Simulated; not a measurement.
**Vibrations of species on Ta(110)**

Aim: bond lengths and vibrational modes of species bound on Ta(110).

Calculated with an electronic-structure code; DFT PBE, scalar-relativistic, plane waves, PAW; PAW set soft_1.

### 1. The bulk crystal behind the slab

It takes space group Im-3m (No. 229, cubic). The conventional cell has a = 3.310 Å, b = 3.310 Å, c = 3.310 Å, α = 90.00°, β = 90.00°, γ = 90.00°. Ta has 8 Ta at 2.87 Å nearest.

### 2. Relaxation of the host

The host crystal is relaxed at the same level, and its volume sets the scale of the cells that follow.

The input, input.yaml:

```yaml
crystal:
  lattice:
    - [-1.655, 1.655, 1.655]
    - [1.655, -1.655, 1.655]
    - [1.655, 1.655, -1.655]
  atoms:
    - { symbol: Ta, position: [0.0, 0.0, 0.0] }
kpoints:
  mp_grid: { grid: [22, 22, 22] }
hamiltonian:
  xc: pbe
  pseudopotentials: { kind: paw, paw: { folder: soft_1 } }
scf:
  occupations: { method: methfessel_paxton, width: 0.15 }
output:
  forces: true
  stress: true
  eigenvalues: true
relax:
  adjacent_minimum: "off"
  f_tol: 0.002
  max_steps: 60
  cell: { stress_tol: 0.02 }
```

Run with:

```
dft run input.yaml --threads 8 --pin off --max-ram 20480MiB --backend cpu --events-out ev --progress --plain --runs-dir out
```

Numbers of over 12 decimals in the logs are rounded to 6 here.

The program printed:

```text
The last accepted step is kept in <dir> (removed where the run ends without a failure and the disk answers)
Engine: dft, aarch64-unknown-linux-gnu
Pseudopotentials: kind: paw
Pseudopotential: Ta, paw, valence charge 13, recommended cutoff 420 eV (normal), soft_1/Ta.paw
Functional definition: PBE
  parameter kappa = 0.804
  parameter beta = 0.066725
  exchange = pbe_x(kappa = kappa, mu = beta*pi^2/3)
[...]
--- Relaxed structure (4 steps of the walk, 3 accepted, 1 SCFs on fresh bases) ---
  F+E_penalty+E_count = -9933.23207477 eV   max|allowed force component| = 0.000e0 eV/Å   (the final SCF, on the basis selected at the relaxed cell)
  cell:  # Å, volume = 18.2960 Å³
    - [-1.659963, 1.659963, 1.659963]
    - [1.659963, -1.659963, 1.659963]
    - [1.659963, 1.659963, -1.659963]
  atoms:
    - { symbol: Ta, position: [0.0, 0.0, 0.0] }
[key lines of the parts left out:]
SCF converged after 4 iterations
Free energy (F): -9933.232075 eV
Fermi energy:    18.164296 eV
P = ⅓ Tr σ = -0.0002 GPa (-0.002 kbar)
```

Elapsed: 4.5 s, on 8 threads of Arm Neoverse N1, shared host; peak memory 0.37 GiB; 29 s of CPU time.

Step by step:

```
step  energy less that of the first step (eV)  largest force component (eV/Å)  pressure (GPa)  volume (Å³)
   1                                   0.0000                          0.0000            1.76        18.13
   2                                   0.0064                          0.0000           -4.71        18.77
   3                                  -0.0009                          0.0000           -0.06        18.30
   4                                  -0.0009                          0.0000            0.00        18.30
  5*                                  -0.0009                          0.0000            0.00        18.30
```

Relaxation steps marked * repeat the geometry before them on a plane-wave basis chosen anew for their cell, so energy and pressure can jump there. Relaxation step 2 was tried and not accepted.

```
conventional cell, symmetrised  before  after  change
                         a (Å)   3.310  3.320  +0.3 %
                         b (Å)   3.310  3.320  +0.3 %
                         c (Å)   3.310  3.320  +0.3 %
              volume (Å³/atom)   18.13  18.30  +0.9 %
```

The relaxed structure:

```
Ta
1.0
    -1.65996    1.65996    1.65996
     1.65996   -1.65996    1.65996
     1.65996    1.65996   -1.65996
Ta
1
Direct
  0.00000 0.00000 0.00000
```

Numbers from this step:

```
pressure          : -2.48e-4 GPa
volume per atom   : 18.30 Å³
gap on the k-mesh : 0 eV
```

The forces vanish by symmetry.

The cell grew by 0.9 % in volume.

### 3. Letting the atoms settle: O at the threefold hollow site, 1 monolayer

The slab carries O at the threefold hollow site, 1 monolayer. Its plane takes the lattice constant of the bulk relaxed at this level. The lowest layers are held, and the other atoms relax. The program lengthens the typed cell of 23.3 Å along the normal to 40.4 Å, as its cut-off of the electrostatics needs, and moves no atom.

System of this step: O at the threefold hollow site, 1 monolayer on Ta(110). The cell holds 5 atoms: 4 Ta and 1 O. Cell: a = 3.320 Å, b = 2.875 Å, c = 40.388 Å, α = 90.0°, β = 90.0°, γ = 54.7°. It derives from Ta. Vacuum lies along c.

The input, input.yaml:

```yaml
crystal:
  lattice:
    - [3.3199269426, 0.0, 0.0]
    - [1.6599634713, 2.3475393981, 0.0]
    - [0.0, 0.0, 23.3391365566]
  atoms:
    - { symbol: Ta, position: [0.5, 0.0, 0.322312] }
    - { symbol: Ta, position: [0.0, 0.0, 0.422896] }
    - { symbol: Ta, position: [0.5, 0.0, 0.52348] }
    - { symbol: Ta, position: [0.0, 0.0, 0.624064] }
    - { symbol: O, position: [0.375, 0.25, 0.677688] }
  periodic: [true, true, false]
kpoints:
  mp_grid: { grid: [12, 12, 1] }
hamiltonian:
  xc: pbe
  pseudopotentials: { kind: paw, paw: { folder: soft_1 } }
scf:
  occupations: { method: methfessel_paxton, width: 0.15 }
output:
  forces: true
  eigenvalues: true
relax:
  adjacent_minimum: "off"
  f_tol: 0.003
  max_steps: 120
  constraints: [{ sites: [0, 1] }]
```

The program printed:

```text
Warning: crystal.periodic: the lattice vector that does not repeat stood 0.000° off the slab's normal, 23.339 Å along it as the deck builds it. The run solves the slab on a vector along the normal, 40.388 Å long, with every atom where it was (on the deck's vector they left 15.04 Å outside them, and the widest stretch free of ions among them is 2.35 Å). A fractional position that the run reports is one of the run's ce [...]
[...]
crystal.periodic: the lattice vector that does not repeat stood 0.000° off the slab's normal, 23.339 Å along it as the deck builds it. The run solves the slab on a vector along the normal, 40.388 Å long, with every atom where it was (on the deck's vector they left 15.04 Å outside them, and the widest stretch free of ions among them is 2.35 Å). A fractional position that the run reports is one of the run's cell, which [...]
[...]
Crystal: 5 atoms, lattice volume = 314.773 Å³
Basis set: ecut = 420 eV, 6161 PW (Γ), exchange–correlation on 48×40×540 points (8 copies of the dense FFT grid, shifted against one another)
Bands: 35, of which v1, the nominal top of the filled ones, is band 29 counted from 1 (28 counted from 0)
Symmetry: 2 space group operations
[...]
k-points: 43 of 144 (time reversal used)
[...]
SCF iter   1: F=—  HF=-40302.983098 eV  |F-HF|=—  |Δ(HF+E_count)|=         —  Δρ=5.01e-2  dr2=7.28e1  ethr=3.10e-3  ⟨swp⟩=11.8  Hψ=10740  notcnv=0
[...]
SCF iter  12: F=-40299.740432 eV  HF=-40299.740432 eV  |F-HF|=2.68e-9  |Δ(HF+E_count)|=   1.34e-8  S|Δr|=    0.00e0  Δρ=3.28e-7  dr2=6.45e-10  ethr=2.31e-11  ⟨swp⟩=3.9  Hψ=4660  notcnv=0
SCF 1 converged in 12 iterations: F = -40299.740432 eV  dr2 = 6.45e-10
[...]
relax step   1: F+E_penalty+E_count = -40299.74043167 eV  Δ(F+E_penalty+E_count) = +0.000e0 eV  max|allowed force component| = 2.689e0 eV/Å  Δτ_max = 0.0000 Å  (12 SCF iters, dr2 threshold 2.25e-7 eV, accepted)
[...]
SCF iter   1: F=—  HF=-40300.144113 eV  |F-HF|=—  |Δ(HF+E_count)|=         —  Δρ=1.15e-2  dr2=1.17e1  ethr=3.10e-3  ⟨swp⟩=7.2  Hψ=5367  notcnv=0  defer=17
[...]
SCF iter   6: F=-40299.941157 eV  HF=-40299.941164 eV  |F-HF|=7.14e-6  |Δ(HF+E_count)|=   9.93e-6  S|Δr|=    0.00e0  Δρ=5.63e-5  dr2=1.59e-5  ethr=1.72e-7  ⟨swp⟩=15.5  Hψ=11051  notcnv=0
SCF 2 converged in 6 iterations: F = -40299.941157 eV  dr2 = 1.59e-5
relax step   2: F+E_penalty+E_count = -40299.94115721 eV  Δ(F+E_penalty+E_count) = -2.007e-1 eV  max|allowed force component| = 9.355e-1 eV/Å  Δτ_max = 0.1916 Å  (6 SCF iters, dr2 threshold 1.00e-4 eV, accepted)
SCF iter   1: F=—  HF=-40300.061403 eV  |F-HF|=—  |Δ(HF+E_count)|=         —  Δρ=9.75e-3  dr2=2.46e0  ethr=3.10e-3  ⟨swp⟩=7.4  Hψ=5702  notcnv=0  defer=11
[...]
SCF iter   6: F=-40299.980733 eV  HF=-40299.980731 eV  |F-HF|=2.60e-6  |Δ(HF+E_count)|=   1.04e-5  S|Δr|=    0.00e0  Δρ=2.83e-5  dr2=3.55e-6  ethr=9.43e-8  ⟨swp⟩=17.8  Hψ=9624  notcnv=0
SCF 3 converged in 6 iterations: F = -40299.980733 eV  dr2 = 3.55e-6
relax step   3: F+E_penalty+E_count = -40299.98073322 eV  Δ(F+E_penalty+E_count) = -3.958e-2 eV  max|allowed force component| = 5.449e-1 eV/Å  Δτ_max = 0.1931 Å  (6 SCF iters, dr2 threshold 5.47e-5 eV, accepted)
[...]
relax step   4: F+E_penalty+E_count = -40300.00672475 eV  Δ(F+E_penalty+E_count) = -2.599e-2 eV  max|allowed force component| = 4.863e-2 eV/Å  Δτ_max = 0.0971 Å  (6 SCF iters, dr2 threshold 3.59e-5 eV, accepted)
[...]
relax step   5: F+E_penalty+E_count = -40300.00744589 eV  Δ(F+E_penalty+E_count) = -7.211e-4 eV  max|allowed force component| = 4.346e-3 eV/Å  Δτ_max = 0.0301 Å  (6 SCF iters, dr2 threshold 1.48e-7 eV, accepted)
SCF iter   1: F=—  HF=-40300.007648 eV  |F-HF|=—  |Δ(HF+E_count)|=         —  Δρ=1.73e-4  dr2=1.70e-4  ethr=2.58e-6  ⟨swp⟩=2.5  Hψ=2798  notcnv=0
[...]
SCF iter   5: F=-40300.007456 eV  HF=-40300.007456 eV  |F-HF|=3.43e-8  |Δ(HF+E_count)|=   9.38e-8  S|Δr|=    0.00e0  Δρ=9.46e-7  dr2=4.01e-9  ethr=1.55e-11  ⟨swp⟩=12.0  Hψ=11407  notcnv=0
SCF 6 converged in 5 iterations: F = -40300.007456 eV  dr2 = 4.01e-9
relax step   6: F+E_penalty+E_count = -40300.00745606 eV  Δ(F+E_penalty+E_count) = -1.016e-5 eV  max|allowed force component| = 8.246e-4 eV/Å  Δτ_max = 0.0037 Å  (5 SCF iters, accepted)
SCF converged after 5 iterations
[...]
Free energy (F): -40300.007456 eV
[...]
Internal energy: -40300.007007 eV  (E = F + TS)
E sigma→0 (E₀):  -40300.007344 eV
Entropy (-TS):   -0.000449 eV (-0.090 meV/atom)
Fermi energy:    -5.212521 eV
[...]
--- Forces (eV/Å), atoms counted from 1 ---
  atom   1  Ta     0.00000000    -0.02185861     0.46640542
  atom   2  Ta     0.00000000     0.02151362    -0.46655494
  atom   3  Ta     0.00000000    -0.00010920     0.00000715
  atom   4  Ta     0.00000000     0.00082461     0.00003784
  atom   5  O      0.00000000    -0.00040558     0.00009855
  max |Σ_I F_I| component: 3.52e-5 eV/Å
--- Band table (eV; the first three rows and the last of 43) ---
  k-point 0: bands = [... 25 lower, -6.0786, -5.5365, -5.3678, -4.7926, -4.7452, -4.4477, -4.0156, -3.9683, ... 2 higher]
  k-point 1: bands = [... 25 lower, -5.8537, -5.5049, -5.2009, -4.8594, -4.7852, -4.5155, -4.0710, -4.0562, ... 2 higher]
  k-point 2: bands = [... 25 lower, -5.5551, -5.4508, -5.2423, -4.9296, -4.8785, -4.3685, -4.1295, -3.8028, ... 2 higher]
  k-point 42: bands = [... 25 lower, -6.5483, -6.3353, -6.0321, -5.9487, -5.2056, -4.8601, -3.5938, -2.8685, ... 2 higher]
--- Relaxed structure (6 steps of the walk, 6 accepted, 0 SCFs on fresh bases) ---
  F+E_penalty+E_count = -40300.00745606 eV   max|allowed force component| = 8.246e-4 eV/Å
  cell:  # Å, volume = 314.7729 Å³
    - [3.3199269426, 0.0, 0.0]
    - [1.6599634713, 2.3475393981, 0.0]
    - [0.0, 0.0, 40.388338]
  atoms:
    - { symbol: Ta, position: [0.5, 0.0, 0.186254] }
    - { symbol: Ta, position: [0.0, 0.0, 0.244378] }
    - { symbol: Ta, position: [0.481077, 0.037845, 0.302043] }
    - { symbol: Ta, position: [-0.079917, 0.159834, 0.360819] }
    - { symbol: O, position: [0.300250, 0.399499, 0.387348] }
```

It took 73 s on 8 threads; peak memory 1 GiB; 9.5 min of CPU time.

Relaxation path:

```
step  energy less that of the first step (eV)  largest force component (eV/Å)
   1                                   0.0000                          2.6887
   2                                  -0.2007                          0.9355
   3                                  -0.2403                          0.5449
   4                                  -0.2663                          0.0486
   5                                  -0.2670                          0.0043
   6                                  -0.2670                          0.0008
```

The run keeps the 2 symmetry operations that it works with, so distortions that break them were not tested.

The atoms that moved most (Å):

```
atom     dx     dy      dz  length
  O5  0.000  0.351  -0.172   0.391
 Ta4  0.000  0.375   0.008   0.375
 Ta3  0.000  0.089  -0.019   0.091
```

The largest force component left on a free atom is 0.82 meV/Å.

### 4. Force constants among chosen sites: O at the threefold hollow site, 1 monolayer

Only 2 sites are displaced (1 Ta and 1 O), with their periodic images, and all others stay at rest. This gives the modes that are localised on these sites for less work than the whole matrix.

input.yaml, the sections that differ from step 3:

```yaml
crystal:
  lattice:
    - [3.3199269426, 0.0, 0.0]
    - [1.6599634713, 2.3475393981, 0.0]
    - [0.0, 0.0, 40.3883379859]
  atoms:
    - { symbol: Ta, position: [0.5, 0.0, 0.1862538583] }
    - { symbol: Ta, position: [0.0, 0.0, 0.2443781543] }
    - { symbol: Ta, position: [0.4810773011, 0.0378453978, 0.3020433121] }
    - { symbol: Ta, position: [-0.0799169022, 0.1598338044, 0.3608190505] }
    - { symbol: O, position: [0.300250438, 0.399499124, 0.3873480922] }
  periodic: [true, true, false]
output:
  eigenvalues: true
phonons:
  method: fd
  supercell: [1, 1, 1]
  displaced_sites: [3, 4]
  rigid_motions: translations
# kpoints, hamiltonian, scf: as in step 3
# relax: removed
```

The program printed:

```text
[...]
Crystal: 5 atoms, lattice volume = 314.773 Å³
Basis set: ecut = 420 eV, 6161 PW (Γ), exchange–correlation on 48×40×540 points (8 copies of the dense FFT grid, shifted against one another)
Bands: 35, of which v1, the nominal top of the filled ones, is band 29 counted from 1 (28 counted from 0)
Symmetry: 2 space group operations
k-points: 43 of 144 (time reversal used)
[...]
SCF iter   1: F=—  HF=-40303.215829 eV  |F-HF|=—  |Δ(HF+E_count)|=         —  Δρ=5.03e-2  dr2=5.69e1  ethr=3.10e-3  ⟨swp⟩=11.8  Hψ=10747  notcnv=0
[...]
SCF iter  13: F=-40300.007456 eV  HF=-40300.007456 eV  |F-HF|=6.69e-10  |Δ(HF+E_count)|=   3.08e-9  S|Δr|=    0.00e0  Δρ=5.01e-8  dr2=1.82e-11  ethr=1.00e-12  ⟨swp⟩=18.7  Hψ=10852  notcnv=0
SCF 1 converged in 13 iterations: F = -40300.007456 eV  dr2 = 1.82e-11
[...]
SCF iter   8: F=-40300.007439 eV  HF=-40300.007439 eV  |F-HF|=1.09e-10  |Δ(HF+E_count)|=  2.69e-10  S|Δr|=    0.00e0  Δρ=1.01e-8  dr2=4.76e-13  ethr=1.00e-12  ⟨swp⟩=9.0  Hψ=8514  notcnv=0
SCF 2 converged in 8 iterations: F = -40300.007439 eV  dr2 = 4.76e-13
[...]
SCF iter   5: F=-40300.007440 eV  HF=-40300.007440 eV  |F-HF|=3.64e-11  |Δ(HF+E_count)|=  1.24e-10  S|Δr|=    0.00e0  Δρ=1.37e-8  dr2=5.44e-13  ethr=1.00e-12  ⟨swp⟩=10.8  Hψ=9950  notcnv=0
SCF 3 converged in 5 iterations: F = -40300.007440 eV  dr2 = 5.44e-13
Symmetry: 1 space group operations
k-points: 74 of 144 (time reversal used)
[...]
SCF iter   9: F=-40300.007421 eV  HF=-40300.007421 eV  |F-HF|=1.46e-11  |Δ(HF+E_count)|=  1.02e-10  S|Δr|=    0.00e0  Δρ=1.12e-8  dr2=4.86e-13  ethr=1.00e-12  ⟨swp⟩=10.8  Hψ=17387  notcnv=0
SCF 4 converged in 9 iterations: F = -40300.007421 eV  dr2 = 4.86e-13
[...]
SCF iter   5: F=-40300.007421 eV  HF=-40300.007421 eV  |F-HF|=1.60e-10  |Δ(HF+E_count)|=  7.57e-10  S|Δr|=    0.00e0  Δρ=1.72e-8  dr2=1.24e-12  ethr=1.00e-12  ⟨swp⟩=11.2  Hψ=17570  notcnv=0
SCF 5 converged in 5 iterations: F = -40300.007421 eV  dr2 = 1.24e-12
[...]
SCF iter   8: F=-40300.007438 eV  HF=-40300.007438 eV  |F-HF|=2.91e-11  |Δ(HF+E_count)|=  1.60e-10  S|Δr|=    0.00e0  Δρ=1.19e-8  dr2=5.06e-13  ethr=1.00e-12  ⟨swp⟩=11.1  Hψ=10425  notcnv=0
SCF 6 converged in 8 iterations: F = -40300.007438 eV  dr2 = 5.06e-13
[...]
SCF iter   5: F=-40300.007434 eV  HF=-40300.007434 eV  |F-HF|=1.24e-10  |Δ(HF+E_count)|=  2.33e-10  S|Δr|=    0.00e0  Δρ=1.29e-8  dr2=8.48e-13  ethr=1.00e-12  ⟨swp⟩=11.1  Hψ=10204  notcnv=0
SCF 7 converged in 5 iterations: F = -40300.007434 eV  dr2 = 8.48e-13
[...]
SCF iter   8: F=-40300.007412 eV  HF=-40300.007412 eV  |F-HF|=7.28e-11  |Δ(HF+E_count)|=  3.71e-10  S|Δr|=    0.00e0  Δρ=1.16e-8  dr2=5.55e-13  ethr=1.00e-12  ⟨swp⟩=10.9  Hψ=17891  notcnv=0
SCF 8 converged in 8 iterations: F = -40300.007412 eV  dr2 = 5.55e-13
[...]
SCF iter   4: F=-40300.007412 eV  HF=-40300.007412 eV  |F-HF|=8.73e-11  |Δ(HF+E_count)|=  2.84e-10  S|Δr|=    0.00e0  Δρ=3.08e-8  dr2=5.04e-12  ethr=1.00e-12  ⟨swp⟩=10.1  Hψ=18348  notcnv=0
SCF 9 converged in 4 iterations: F = -40300.007412 eV  dr2 = 5.04e-12
SCF converged after 13 iterations
[...]
Free energy (F): -40300.007456 eV
[...]
Internal energy: -40300.007008 eV  (E = F + TS)
E sigma→0 (E₀):  -40300.007344 eV
Entropy (-TS):   -0.000449 eV (-0.090 meV/atom)
Fermi energy:    -5.212505 eV
[...]
--- Forces (eV/Å), atoms counted from 1 ---
  atom   1  Ta     0.00000000    -0.02185901     0.46638644
  atom   2  Ta     0.00000000     0.02151486    -0.46651171
  atom   3  Ta     0.00000000    -0.00010653    -0.00002467
  atom   4  Ta     0.00000000     0.00082781     0.00004382
  atom   5  O      0.00000000    -0.00037723     0.00010497
  max |Σ_I F_I| component: 1.15e-6 eV/Å
--- Band table (eV; the first three rows and the last of 43) ---
  k-point 0: bands = [... 25 lower, -6.0785, -5.5365, -5.3678, -4.7926, -4.7452, -4.4477, -4.0156, -3.9683, ... 2 higher]
  k-point 1: bands = [... 25 lower, -5.8537, -5.5049, -5.2009, -4.8594, -4.7852, -4.5155, -4.0710, -4.0562, ... 2 higher]
  k-point 2: bands = [... 25 lower, -5.5551, -5.4508, -5.2423, -4.9296, -4.8785, -4.3685, -4.1295, -3.8028, ... 2 higher]
  k-point 42: bands = [... 25 lower, -6.5483, -6.3353, -6.0321, -5.9487, -5.2055, -4.8601, -3.5938, -2.8685, ... 2 higher]
--- Phonons: 8 displaced members + reference (amplitude 0.0025 Å, Σ member SCF iterations 52) ---
  symmetry images taken by strict's conditions (phonons.symmetry_images: auto; settled by no image being taken that strict refuses)
  force constants formed among 2 of 5 sites (Ta 3, O 4); the other 3 at rest. The modes move the named sites alone.
  the frequencies, the zero-point energy and the sums are of the block with the acoustic sum rule laid on its rows. Row sums over every site: 9.7e-5 eV/Å² at the most
  transpose residual: 1.7e-4 eV/Å²
  largest component of a force at the reference: 8.3e-4 eV/Å on a named site, 4.7e-1 eV/Å on a site at rest
  frequencies among the named sites at Γ of the cell (cm⁻¹): 30.71 56.87 96.13 299.76 339.67 550.56
  unstable modes among the named sites: 0
  frequencies as built, with no sum rule (cm⁻¹): 30.71 56.87 96.13 299.76 339.67 550.56
  zero-point energy: 0.085158 eV/cell   skipped modes (ω ≤ 0): 0
  not written: the harmonic force-constant file, the file of eigenvectors (these modes' are written with the force constants), the density of states and the dispersion, which are of every site
```

The job ended after 2.1 min (8 threads; peak memory 1.3 GiB; 17 min of CPU time).

The column dr2 measures how far the density is from self-consistency, as an energy; F and HF (Harris–Foulkes) agree once it is small.

The other atoms of the cell are at rest; shares are of the kinetic energy, a minus sign marks an imaginary mode, and where like sites share a mode the one named is one choice of several. Modes of the displaced sites:

```
mode  frequency (cm⁻¹)  share of Ta (%)  share of O (%)  site with the largest share  its share (%)
   1              30.7               91               9                          Ta4             91
   2              56.9               94               6                          Ta4             94
   3              96.1               92               8                          Ta4             92
   4             299.8                8              92                           O5             92
   5             339.7                6              94                           O5             94
   6             550.6                8              92                           O5             92
```

The same force constants with another mass on the added atoms, against the natural mean mass; listed are the real modes with at least half of their motion on these atoms, followed through small steps of mass, less those that pass through avoided crossings, where the squared overlap of new and old mass-weighted patterns is under 0.8. Modes after a change of mass:

```
substitution  mode  frequency (cm⁻¹)  after (cm⁻¹)  ratio
         18O     4             299.8         284.1  1.055
         18O     5             339.7         321.3  1.057
         18O     6             550.6         521.8  1.055
```

The highest mode of the block lies at 550.6 cm⁻¹; the acoustic sum rule moved it by 0.0 cm⁻¹.

(Part 1 of 2 ends here.)

[Logs are printed without paths, hosts, clocks, repeated set-up lines and the standing remarks that a program may print on its own settings, such as how far it seeks lower states.]

[Hosts, paths, dates, database ids (printed as entryN), source tags and the programs' standing remarks are cut or masked in the printed files.]
